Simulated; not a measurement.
# Stack of 1T-TiTe2 under H-SiSi-H chair, shifted by two thirds of the diagonal in a perpendicular field, part 2 of 3

Aim: how the stack of 1T-TiTe2 under H-SiSi-H chair, shifted by two thirds of the diagonal screens a field along its normal, and what the field does to its bands. A positive field points along +c.

Plane-wave DFT, LDA, built-in PAW (the session's first sound run).

So far. Step 2 (Relaxing the slab): The lattice constant a goes from 3.707 to 3.742 Å.

### Step 3. Atoms held, field 0, start network

A sawtooth potential applies the field, turning back in the middle of the vacuum. With the dipole correction the typed value is the field outside the slab. The induced dipole is small, so the SCF threshold is tight.

The cell differs from the one that the last finished run ended in (c 51.156 → 28.119 Å).

The input, input.yaml:

```yaml
crystal:
  lattice:
    - [3.7423369039, 0.0, 0.0]
    - [-1.8711684519, 3.2409588283, 0.0]
    - [0.0, 0.0, 28.1190859421]
  atoms:
    - { symbol: Te, position: [0.6666666667, 0.3333333333, 0.320067303] }
    - { symbol: Ti, position: [0.0, 0.0, 0.3799737653] }
    - { symbol: Te, position: [0.3333333333, 0.6666666667, 0.4397373297] }
    - { symbol: H, position: [0.3333333333, 0.6666666667, 0.5456407453] }
    - { symbol: Si, position: [0.3333333333, 0.6666666667, 0.5992429179] }
    - { symbol: Si, position: [0.0, 0.0, 0.6265330017] }
    - { symbol: H, position: [0.0, 0.0, 0.679932697] }
kpoints:
  mp_grid: { grid: [18, 18, 1] }
  band_path:
    path: [[0, 0, 0], [0.5, 0, 0], [0.33333333, 0.33333333, 0], [0, 0, 0]]
    npoints: 16
hamiltonian:
  xc: lda
scf:
  occupations: { method: fermi_dirac, width: 0.02585 }
  convergence: { dr2_threshold: 1.0e-10 }
efield:
  axis: 3
  dipole_correction: true
  ramp_position: 0.97
  ramp_width: 0.06
  amplitude: 0
output:
  dos: { projected: true, e_range: [-6, 5] }
  bader: true
  write_potential: true
  write_density: true
  volumetric_format: npy
  elf: true
```

Launch:

```
dft run input.yaml --threads 4 --pin off --max-ram 6144MiB --backend cpu --events-out ev --progress --plain --runs-dir out
```

Numbers of over 12 decimals in the logs are rounded to 6 here.

What it wrote:

```text
[...]
Crystal: 7 atoms, lattice volume = 341.050 Å³
Basis set: ecut = 420 eV, 6729 PW (Γ)
Bands: 34, of which v1, the nominal top of the filled ones, is band 27 counted from 1 (26 counted from 0)
Symmetry: 6 space group operations
[...]
k-points: 37 of 324 (time reversal used)
[...]
SCF iter   1: F=—  HF=-17354.755933 eV  |F-HF|=—  |Δ(HF+E_count)|=         —  Δρ=4.90e-3  dr2=9.37e-2  ethr=1.77e-3  p=0.026 e·Å  D=1.38e-2 V/Å  ΔV_dip=-0.39 eV  dr2_dipole=2.59e-3  V_vac-E_F(+/−)=4.73/5.12 eV  ⟨swp⟩=8.9  Hψ=6464  notcnv=0  defer=1
efield: sawtooth ramp at fractional position 0.9700 (set: `efield.ramp_position`, or a place that a band, a saddle search or an elastic batch's reference lends), width 0.0600; the density the first Hamiltonian is built on has a dipole p = 0.026 e·Å; the dipole correction subtracts the counter field D = 1.38e-2 V/Å, which shifts the + side's vacuum level by -0.39 eV against the − side's; the planar-averaged density in the ramp window peaks in size at 9.4e-6 e/Å³
[...]
SCF iter   2: F=—  HF=-17354.871326 eV  |F-HF|=—  |Δ(HF+E_count)|=   1.15e-1  Δρ=8.81e-3  dr2=3.25e0  ethr=1.73e-4  p=-0.032 e·Å  D=-1.72e-2 V/Å  ΔV_dip=0.48 eV  dr2_dipole=1.06e0  V_vac-E_F(+/−)=5.52/5.04 eV  ⟨swp⟩=3.1  Hψ=2349  notcnv=0  defer=55
[...]
SCF iter  16: F=-17354.737481 eV  HF=-17354.737481 eV  |F-HF|=6.55e-11  |Δ(HF+E_count)|=  1.89e-10  Δρ=4.20e-8  dr2=5.78e-11  ethr=1.00e-12  p=0.011 e·Å  D=6.10e-3 V/Å  ΔV_dip=-0.17 eV  dr2_dipole=1.90e-11  V_vac-E_F(+/−)=4.95/5.12 eV  ⟨swp⟩=9.5  Hψ=3714  notcnv=0
SCF 1 converged in 16 iterations: F = -17354.737481 eV  dr2 = 5.78e-11
[...]
NSCF: frozen V_eff on 49 k-points
efield: sawtooth ramp at fractional position 0.9700 (kept from the solve that this one continues, or follows in the run), width 0.0600; the density the first Hamiltonian is built on has a dipole p = 0.011 e·Å; the dipole correction subtracts the counter field D = 6.10e-3 V/Å, which shifts the + side's vacuum level by -0.17 eV against the − side's; the planar-averaged density in the ramp window peaks in size at 1.8e-6 e/Å³
[...]
SCF converged after 16 iterations
Free energy (F): -17354.737481 eV
[...]
Internal energy: -17354.734049 eV  (E = F + TS)
E sigma→0 (E₀):  -17354.735765 eV
Entropy (-TS):   -0.003432 eV (-0.490 meV/atom)
Fermi energy:    -0.143948 eV
Dipole field:    D = 0.006102 V/Å  (p = 0.011500 e·Å, saw-weighted, corrected)
Work function:   Φ+ = 4.9483 eV   Φ− = 5.1200 eV
Levels:          The Fermi level and band energies are counted from a zero that moves with the ramp; work functions are not
[...]
--- Band table (eV; the first three rows and the last of 37) ---
  k-point 0: bands = [... 23 lower, -0.1494, -0.1494, 0.2104, 0.2104, 0.3890, 0.9735, 0.9735, 2.3709, ... 3 higher]
  k-point 1: bands = [... 23 lower, -0.4796, -0.2318, 0.0109, 0.0916, 0.3295, 0.9934, 1.0594, 2.5787, ... 3 higher]
  k-point 2: bands = [... 23 lower, -1.0145, -0.5779, -0.4439, -0.1540, 0.2714, 1.0392, 1.2042, 2.6670, ... 3 higher]
  k-point 36: bands = [... 23 lower, -3.4369, -2.8427, -2.0617, -1.9958, 0.7838, 1.0609, 1.0640, 2.3417, ... 3 higher]
--- Bader charges: 7 sites ---
  site symbol  charge [e]  shift [e]
     0     Te     -0.6408     0.0014
     1     Ti      1.2810     0.0027
     2     Te     -0.6368     0.0013
     3      H     -0.5827     0.0046
     4     Si      0.5815     0.0051
     5     Si      0.5846     0.0041
     6      H     -0.5867     0.0046
  estimated error of the sums over rays = 6.6e-4 e
```

It took 37 s on 4 threads of Intel Xeon Platinum 8488C (Sapphire Rapids), shared host; peak memory 0.98 GiB.

In the SCF lines HF is the Harris–Foulkes energy and dr2 the Hartree energy of the density residual, in eV; the loop may stop once dr2 is under the threshold and the program's other checks hold. Hψ counts applications of the Hamiltonian.

Numbers from this step:

| Item | Value |
| --- | --- |
| energy at zero smearing | -17354.7358 eV |
| work function, upper face | 4.948 eV |
| work function, lower face | 5.120 eV |
| dipole along the normal | 0.01150 e·Å |
| step between the vacuum levels | -0.1716 eV |

Running mean over a fixed 2.8 Å (it still follows the layers) of the planar mean; the ramp of the sawtooth is left out. Electron's electrostatic potential energy less the Fermi level against z:

| z (Å) | electron's electrostatic potential energy less the Fermi level (eV) |
| --- | --- |
| 3.5 | 5.12 |
| 4.0 | 5.12 |
| 4.5 | 5.12 |
| 5.0 | 5.12 |
| 5.5 | 5.10 |
| 6.0 | 5.04 |
| 6.5 | 4.78 |
| 7.0 | 3.85 |
| 7.5 | 2.77 |
| 8.0 | 1.83 |
| 8.5 | 0.243 |
| 9.0 | -1.50 |
| 9.5 | -3.21 |
| 10.0 | -3.95 |
| 10.5 | -4.74 |
| 11.0 | -4.54 |
| 11.5 | -3.83 |
| 12.0 | -2.86 |
| 12.5 | -1.05 |
| 13.0 | 0.640 |
| 13.5 | 2.02 |
| 14.0 | 2.51 |
| 14.5 | 3.24 |
| 15.0 | 2.92 |
| 15.5 | 0.826 |
| 16.0 | -2.09 |
| 16.5 | -4.56 |
| 17.0 | -5.59 |
| 17.5 | -5.56 |
| 18.0 | -4.45 |
| 18.5 | -1.91 |
| 19.0 | 1.02 |
| 19.5 | 3.20 |
| 20.0 | 4.11 |
| 20.5 | 4.56 |
| 21.0 | 4.87 |
| 21.5 | 4.93 |
| 22.0 | 4.94 |
| 22.5 | 4.95 |
| 23.0 | 4.95 |
| 23.5 | 4.95 |
| 24.0 | 4.95 |
| 24.5 | 4.95 |
| 25.0 | 4.95 |

The density of states has structure finer than the step of the table below, so its rows give means over 0.25 eV, whole bins alone (the curve runs from -6 to 1.99 eV). Peaks (eV: height): -3.850: 9.91, -3.110: 12.1, -2.690: 8.27, -1.640: 12.0, 0.420: 6.13, 1.170: 16.7, 1.420: 22.6.

Density of states against energy, zero at the Fermi level; means over each step:

| energy (eV) | density of states (states/eV a cell) |
| --- | --- |
| -5.25 | 0 |
| -5.00 | 0.0874 |
| -4.75 | 0.956 |
| -4.50 | 1.04 |
| -4.25 | 1.87 |
| -4.00 | 5.22 |
| -3.75 | 6.88 |
| -3.50 | 3.05 |
| -3.25 | 4.66 |
| -3.00 | 4.66 |
| -2.75 | 4.42 |
| -2.50 | 4.18 |
| -2.25 | 4.14 |
| -2.00 | 5.06 |
| -1.75 | 7.02 |
| -1.50 | 4.51 |
| -1.25 | 3.05 |
| -1.00 | 3.46 |
| -0.75 | 2.96 |
| -0.50 | 1.44 |
| -0.25 | 0.948 |
| 0.00 | 1.69 |
| 0.25 | 2.37 |
| 0.50 | 2.84 |
| 0.75 | 1.47 |
| 1.00 | 0.995 |
| 1.25 | 10.1 |
| 1.50 | 4.09 |
| 1.75 | 0 |

Projected DOS per atom over height of the atomic layer and energy from the Fermi level. Layers: Te Ti Te H Si Si H from below.

Values in states/eV, 22 rows by 7 columns, each cell a mean:
```
0.0 0.0 0.0 0.0 0.0 0.0 0.0
0.5 4.2 0.5 0.0 0.0 0.0 0.0
0.7 4.3 0.7 0.0 0.0 0.0 0.0
0.1 1.2 0.1 0.0 0.0 0.0 0.0
0.2 2.5 0.2 0.0 0.0 0.0 0.0
0.2 1.1 0.2 0.0 0.1 0.1 0.0
0.2 0.3 0.2 0.0 0.2 0.2 0.0
0.9 0.4 0.9 0.0 0.3 0.3 0.0
1.0 0.5 1.0 0.0 0.4 0.3 0.0
1.1 0.9 1.2 0.0 0.6 0.5 0.0
1.7 1.8 1.7 0.0 0.6 0.5 0.0
1.1 1.0 1.0 0.0 0.5 0.4 0.0
1.2 0.8 1.1 0.2 0.6 0.5 0.2
0.7 0.4 0.5 0.5 0.8 0.9 0.6
0.6 0.3 0.6 0.5 0.9 1.1 0.6
1.3 0.6 1.4 0.2 0.8 0.7 0.2
1.2 0.5 1.4 0.3 0.8 0.8 0.2
0.5 0.4 0.5 0.0 0.0 0.0 0.0
0.3 0.3 0.3 0.0 0.0 0.0 0.0
0.0 0.0 0.0 0.0 0.0 0.0 0.0
0.0 0.0 0.0 0.0 0.0 0.0 0.0
0.0 0.0 0.0 0.0 0.0 0.0 0.0
```
Columns: height of the atomic layer (Å) from 9 to 19.1 (not evenly spaced); rows upwards: energy from the Fermi level (eV) from -5.96 to 1.96.

Electronic bands along the path, in eV, zero at the Fermi level:

| point | band 24 | band 25 | band 26 | band 27 | band 28 | band 29 | band 30 | band 31 |
| --- | --- | --- | --- | --- | --- | --- | --- | --- |
| Γ | -0.01 | -0.01 | 0.35 | 0.35 | 0.53 | 1.12 | 1.12 | 2.51 |
| halfway | -1.62 | -0.99 | -0.86 | -0.57 | 0.14 | 1.31 | 1.41 | 2.28 |
| M | -1.86 | -1.70 | -1.60 | -0.74 | -0.13 | 1.13 | 1.44 | 2.01 |
| halfway | -2.51 | -2.26 | -1.87 | -1.76 | 0.57 | 1.22 | 1.33 | 2.39 |
| K | -3.29 | -2.70 | -1.92 | -1.85 | 0.93 | 1.20 | 1.21 | 2.49 |
| halfway | -1.83 | -1.78 | -1.49 | -0.83 | 0.50 | 1.13 | 1.43 | 2.25 |
| Γ | -0.01 | -0.01 | 0.35 | 0.35 | 0.53 | 1.12 | 1.12 | 2.51 |

Valence density in the ca plane at fractional y = 0.667, with atoms of Te and H and Si within 0.2 Å of it. It is the smooth field of the valence electrons, not physical close to the nuclei.

Ten steps, logarithmic in the rise over the least value, from '0' (0 e/Å³) to '9' (15 e/Å³), each cell a mean:
```
00000000000000000122222211111110000000001122
00000000000000000122332221111110000000001122
00000000000000000122222211111111000000001122
00000000000000000111221111223322100000111222
00000000000000000001111111235653210011222222
00000000000000000000000011358985210123332122
00000000000000000000000012369985310134432112
00000000000000000000000011357874210123332222
00000000000000000011111111234543100011122232
00000000000000000112221111222221100000011222
```
Columns run along c (16.0 Å, from fractional 0.07 to 0.63 of the cell), rows up along a (3.7 Å). Atoms in or near the plane, at fractional coordinates: Te at (0.44, 0.33), H at (0.55, 0.33), Si at (0.60, 0.33).

Electrostatic potential energy in the ca plane at fractional y = 0.667, with atoms of Te and H and Si within 0.2 Å of it. With pseudopotentials it is smooth inside the atoms' cores, unlike the true potential.

Values in eV, 6 rows by 16 columns, each cell a mean:
```
  5   4   0  -7  -4  -3   2   3   5   5   3  -1  -1   4   5   5
  5   4   0  -6  -3  -2   0   2   5   4   2  -1   0   4   5   5
  5   5   3   1   1  -2 -13  -7   4   3  -6 -12   1   4   5   5
  5   5   4   4   3  -7   2  -8   3 -13 -19 -27  -1   4   5   5
  5   5   4   3   3  -6  -2  -9   3  -7 -16 -25   0   4   5   5
  5   5   2   0   0  -2 -11  -3   4   4  -1  -6   1   4   5   5
```
Columns run along c (16.0 Å, from fractional 0.21 to 0.78 of the cell; values clipped at the 3rd and 97th percentile), rows up along a (3.7 Å). Atoms in or near the plane, at fractional coordinates: Te at (0.44, 0.33), H at (0.55, 0.33), Si at (0.60, 0.33).

ELF in the ca plane at fractional y = 0.667, with atoms of Te and H and Si within 0.2 Å of it. It is the smooth field of the valence electrons, not physical close to the nuclei.

Ten even steps from '0' (0.00 × 1e-1) to '9' (9.99 × 1e-1), each cell a mean:
```
00013566666521013443210000001357753346642000
00024666556521001221100000001246543457763100
00013566666521014544321000011367753345541000
00001345555421246555663003543578864212210000
00000112333212465434675127987557863100000000
00000000111112553101576149999423553100000000
00000000000012553000466149999532343100000000
00000000111112554102575139998434553100000000
00000123333211465445675117986568874100000000
00002355556421146656653002433578864222210000
```
Columns run along c (16.0 Å, from fractional 0.21 to 0.78 of the cell), rows up along a (3.7 Å). Atoms in or near the plane, at fractional coordinates: Te at (0.44, 0.33), H at (0.55, 0.33), Si at (0.60, 0.33).

The work function of the upper face is 4.95 eV.

### Step 4. Atoms held, field 0.05 V/Å

Changes to input.yaml since step 3:

```diff
@@ -28,6 +28,4 @@
   ramp_width: 0.06
-  amplitude: 0
+  amplitude: 0.05
 output:
-  dos: { projected: true, e_range: [-6, 5] }
-  bader: true
   write_potential: true
@@ -35,2 +33 @@
   volumetric_format: npy
-  elf: true
```

What it wrote:

```text
[...]
Crystal: 7 atoms, lattice volume = 341.050 Å³
Basis set: ecut = 420 eV, 6729 PW (Γ)
Bands: 34, of which v1, the nominal top of the filled ones, is band 27 counted from 1 (26 counted from 0)
Symmetry: 6 space group operations
[...]
k-points: 37 of 324 (time reversal used)
[...]
k-point 0: bands = [... 23 lower, -0.1618, -0.1618, 0.1829, 0.1829, 0.3604, 0.9448, 0.9448, 2.3609, ... 3 higher]
  k-point 1: bands = [... 23 lower, -0.4919, -0.2442, -0.0169, 0.0640, 0.3013, 0.9645, 1.0309, 2.5692, ... 3 higher]
  k-point 2: bands = [... 23 lower, -1.0443, -0.6062, -0.4562, -0.1819, 0.2434, 1.0102, 1.1759, 2.6383, ... 3 higher]
  k-point 36: bands = [... 23 lower, -3.4392, -2.8718, -2.0943, -2.0216, 0.7564, 1.0329, 1.0360, 2.3142, ... 3 higher]
[key lines of the parts left out:]
SCF converged after 15 iterations
Free energy (F): -17354.738986 eV
Fermi energy:    -0.170183 eV
Dipole field:    D = 0.025854 V/Å  (p = 0.048729 e·Å, saw-weighted, corrected)
```

Wall time 16 s (4 threads); peak memory 0.95 GiB; 61 s of CPU time.

The dipole is 0.0487 e·Å, 0.0372 e·Å from its value without field.

### Step 5. Atoms held, field -0.05 V/Å

Changes to input.yaml since step 4:

```diff
@@ -28,3 +28,3 @@
   ramp_width: 0.06
-  amplitude: 0.05
+  amplitude: -0.05
 output:
```

What it wrote:

```text
[...]
Crystal: 7 atoms, lattice volume = 341.050 Å³
Basis set: ecut = 420 eV, 6729 PW (Γ)
Bands: 34, of which v1, the nominal top of the filled ones, is band 27 counted from 1 (26 counted from 0)
Symmetry: 6 space group operations
[...]
k-points: 37 of 324 (time reversal used)
[...]
k-point 0: bands = [... 23 lower, -0.1384, -0.1384, 0.2387, 0.2387, 0.4184, 1.0031, 1.0031, 2.3796, ... 3 higher]
  k-point 1: bands = [... 23 lower, -0.4687, -0.2208, 0.0396, 0.1201, 0.3586, 1.0231, 1.0888, 2.5868, ... 3 higher]
  k-point 2: bands = [... 23 lower, -0.9840, -0.5488, -0.4329, -0.1253, 0.3002, 1.0689, 1.2334, 2.6964, ... 3 higher]
  k-point 36: bands = [... 23 lower, -3.4359, -2.8129, -2.0283, -1.9693, 0.8121, 1.0897, 1.0929, 2.3699, ... 3 higher]
[key lines of the parts left out:]
SCF converged after 14 iterations
Free energy (F): -17354.737834 eV
Fermi energy:    -0.116778 eV
Dipole field:    D = -0.013583 V/Å  (p = -0.025601 e·Å, saw-weighted, corrected)
```

It took 15 s on 4 threads; peak memory 0.95 GiB; 60 s of CPU time.

The dipole is -0.0256 e·Å, -0.0371 e·Å from its value without field.

### Step 6. Atoms held, field 0.1 V/Å

Changes to input.yaml since step 5:

```diff
@@ -26,5 +26,5 @@
   dipole_correction: true
-  ramp_position: 0.97
-  ramp_width: 0.06
-  amplitude: -0.05
+  ramp_position: 0.9292
+  ramp_width: 0.1035
+  amplitude: 0.1
 output:
```

What it wrote:

```text
[...]
Crystal: 7 atoms, lattice volume = 341.050 Å³
Basis set: ecut = 420 eV, 6729 PW (Γ)
Bands: 34, of which v1, the nominal top of the filled ones, is band 27 counted from 1 (26 counted from 0)
Symmetry: 6 space group operations
[...]
k-points: 37 of 324 (time reversal used)
[...]
k-point 0: bands = [... 23 lower, -0.1461, -0.1461, 0.1850, 0.1850, 0.3613, 0.9456, 0.9456, 2.3791, ... 3 higher]
  k-point 1: bands = [... 23 lower, -0.4761, -0.2285, -0.0152, 0.0659, 0.3025, 0.9652, 1.0318, 2.5878, ... 3 higher]
  k-point 2: bands = [... 23 lower, -1.0445, -0.6049, -0.4404, -0.1802, 0.2449, 1.0108, 1.1771, 2.6389, ... 3 higher]
  k-point 36: bands = [... 23 lower, -3.4133, -2.8713, -2.0973, -2.0181, 0.7586, 1.0345, 1.0375, 2.3162, ... 3 higher]
[key lines of the parts left out:]
SCF converged after 15 iterations
Free energy (F): -17354.742355 eV
Fermi energy:    -0.166854 eV
Dipole field:    D = 0.045664 V/Å  (p = 0.086066 e·Å, saw-weighted, corrected)
```

The job ended after 15 s (4 threads; peak memory 0.95 GiB; 58 s of CPU time).

The dipole is 0.0861 e·Å, 0.0746 e·Å from its value without field.

### Step 7. Atoms held, field 0.2 V/Å

Changes to input.yaml since step 6:

```diff
@@ -28,3 +28,3 @@
   ramp_width: 0.1035
-  amplitude: 0.1
+  amplitude: 0.2
 output:
```

What it wrote:

```text
[...]
Crystal: 7 atoms, lattice volume = 341.050 Å³
Basis set: ecut = 420 eV, 6729 PW (Γ)
Bands: 34, of which v1, the nominal top of the filled ones, is band 27 counted from 1 (26 counted from 0)
Symmetry: 6 space group operations
[...]
k-points: 37 of 324 (time reversal used)
[...]
k-point 0: bands = [... 23 lower, -0.1429, -0.1429, 0.1643, 0.1643, 0.3380, 0.9221, 0.9221, 2.3872, ... 3 higher]
  k-point 1: bands = [... 23 lower, -0.4727, -0.2253, -0.0367, 0.0448, 0.2800, 0.9414, 1.0087, 2.5966, ... 3 higher]
  k-point 2: bands = [... 23 lower, -1.0699, -0.6274, -0.4372, -0.2018, 0.2229, 0.9867, 1.1544, 2.6148, ... 3 higher]
  k-point 36: bands = [... 23 lower, -3.3895, -2.8953, -2.1284, -2.0363, 0.7379, 1.0126, 1.0154, 2.2949, ... 3 higher]
[key lines of the parts left out:]
SCF converged after 16 iterations
Free energy (F): -17354.754705 eV
Fermi energy:    -0.185090 eV
Dipole field:    D = 0.085408 V/Å  (p = 0.160973 e·Å, saw-weighted, corrected)
```

Elapsed: 15 s, on 4 threads; peak memory 0.94 GiB.

The dipole is 0.161 e·Å, 0.149 e·Å from its value without field.

### Step 8. Single point, field 0.3 V/Å

Changes to input.yaml since step 7:

```diff
@@ -26,6 +26,8 @@
   dipole_correction: true
-  ramp_position: 0.9292
-  ramp_width: 0.1035
-  amplitude: 0.2
+  ramp_position: 0.9267
+  ramp_width: 0.1086
+  amplitude: 0.3
 output:
+  dos: { projected: true, e_range: [-6, 5] }
+  bader: true
   write_potential: true
@@ -33 +35,2 @@
   volumetric_format: npy
+  elf: true
```

What it wrote:

```text
[...]
Crystal: 7 atoms, lattice volume = 341.050 Å³
Basis set: ecut = 420 eV, 6729 PW (Γ)
Bands: 34, of which v1, the nominal top of the filled ones, is band 27 counted from 1 (26 counted from 0)
Symmetry: 6 space group operations
[...]
k-points: 37 of 324 (time reversal used)
[...]
k-point 36: bands = [... 23 lower, -3.3688, -2.9187, -2.1588, -2.0543, 0.7180, 0.9913, 0.9940, 2.2740, ... 3 higher]
--- Bader charges: 7 sites ---
  site symbol  charge [e]  shift [e]
     0     Te     -0.6587     0.0013
     1     Ti      1.2804     0.0027
     2     Te     -0.6352     0.0013
     3      H     -0.5854     0.0046
     4     Si      0.5721     0.0034
     5     Si      0.6017     0.0058
     6      H     -0.5749     0.0046
  estimated error of the sums over rays = 7.6e-4 e
[key lines of the parts left out:]
SCF converged after 14 iterations
Free energy (F): -17354.774561 eV
Fermi energy:    -0.202581 eV
Dipole field:    D = 0.125319 V/Å  (p = 0.236196 e·Å, saw-weighted, corrected)
```

Wall time 35 s (4 threads); peak memory 0.96 GiB.

The dipole is 0.236 e·Å, 0.225 e·Å from its value without field.

(Continued in part 3 of 3.)

[Logs are printed without paths, hosts, clocks, repeated set-up lines and the standing remarks that a program may print on its own settings, such as how far it seeks lower states.]

[Hosts, paths, dates, database ids (printed as entryN), source tags and the programs' standing remarks are cut or masked in the printed files.]

[Maps of the electrostatic potential energy from the program leave out the sawtooth potential of an applied field or a dipole correction, so their vacuum need not be flat; planar profiles and work functions include it.]

[The density of states shown here was stored with 400 of the rows of the run's finer table, so its peaks can read low, often by over a quarter, or be missed, and its means over a window can be off by a tenth or more.]
